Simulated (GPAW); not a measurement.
Entries from a set of simulations; values are calculated unless marked as measured.

Ballistic transport through a carbon nanotube (4, 4); one C replaced by O, cheap and dear. The cell holds 192 atoms: 191 C and 1 O. Cell: a = 13.424 Å, b = 13.424 Å, c = 29.514 Å, α = 90.0°, β = 90.0°, γ = 90.0°. Regions: left lead, 80 atoms (80 C); channel, 32 atoms (31 C and 1 O); right lead, 80 atoms (80 C). Vacuum lies along a and b. The structure is stacked along c, and the current runs across the ab planes. The calculation used GPAW LCAO, PAW setups; Landauer transmission from Green's functions with principal layers (ASE), zero bias (and 1 further level or step) in GPAW 26.7.0, with szp(dzp) basis, PBE, grid spacing 0.18 Å, smearing width 0.1 eV, energies (-2, 2, 0.05) eV, broadening 0.0001 eV, 1×1×3 SCF mesh, 15 k-points along the leads, period 7.37854 Å, temperature 77 K, bias (0.1, 0.2, 0.5, 1, 1.5, 2) V, repeats 2 in one of its runs. The conductance is 1.17 G₀. The transmission at the Fermi level, mean of the spins is 1.18 and the thermopower is -2.52 μV/K. It took 4 runs, 78 min in all on 1 thread of Intel Xeon 6975P-C (Granite Rapids), shared host (the runs of this entry). In the szp basis the junction conducts 1.17 G₀ at 77 K, with T = 1.18 a spin at the Fermi level; the sz basis reaches that conductance within 10 %. At the Fermi level two eigenchannels carry the current (1.00 and 0.18). The geometry was built from estimated bond lengths and not relaxed, so the numbers describe this model structure. The currents use the zero-bias T(E) throughout, which holds only while the bias is small against the distance to the nearest feature.

[Hosts, paths, dates, database ids (printed as entryN), source tags and the programs' standing remarks are cut or masked in the printed files.]
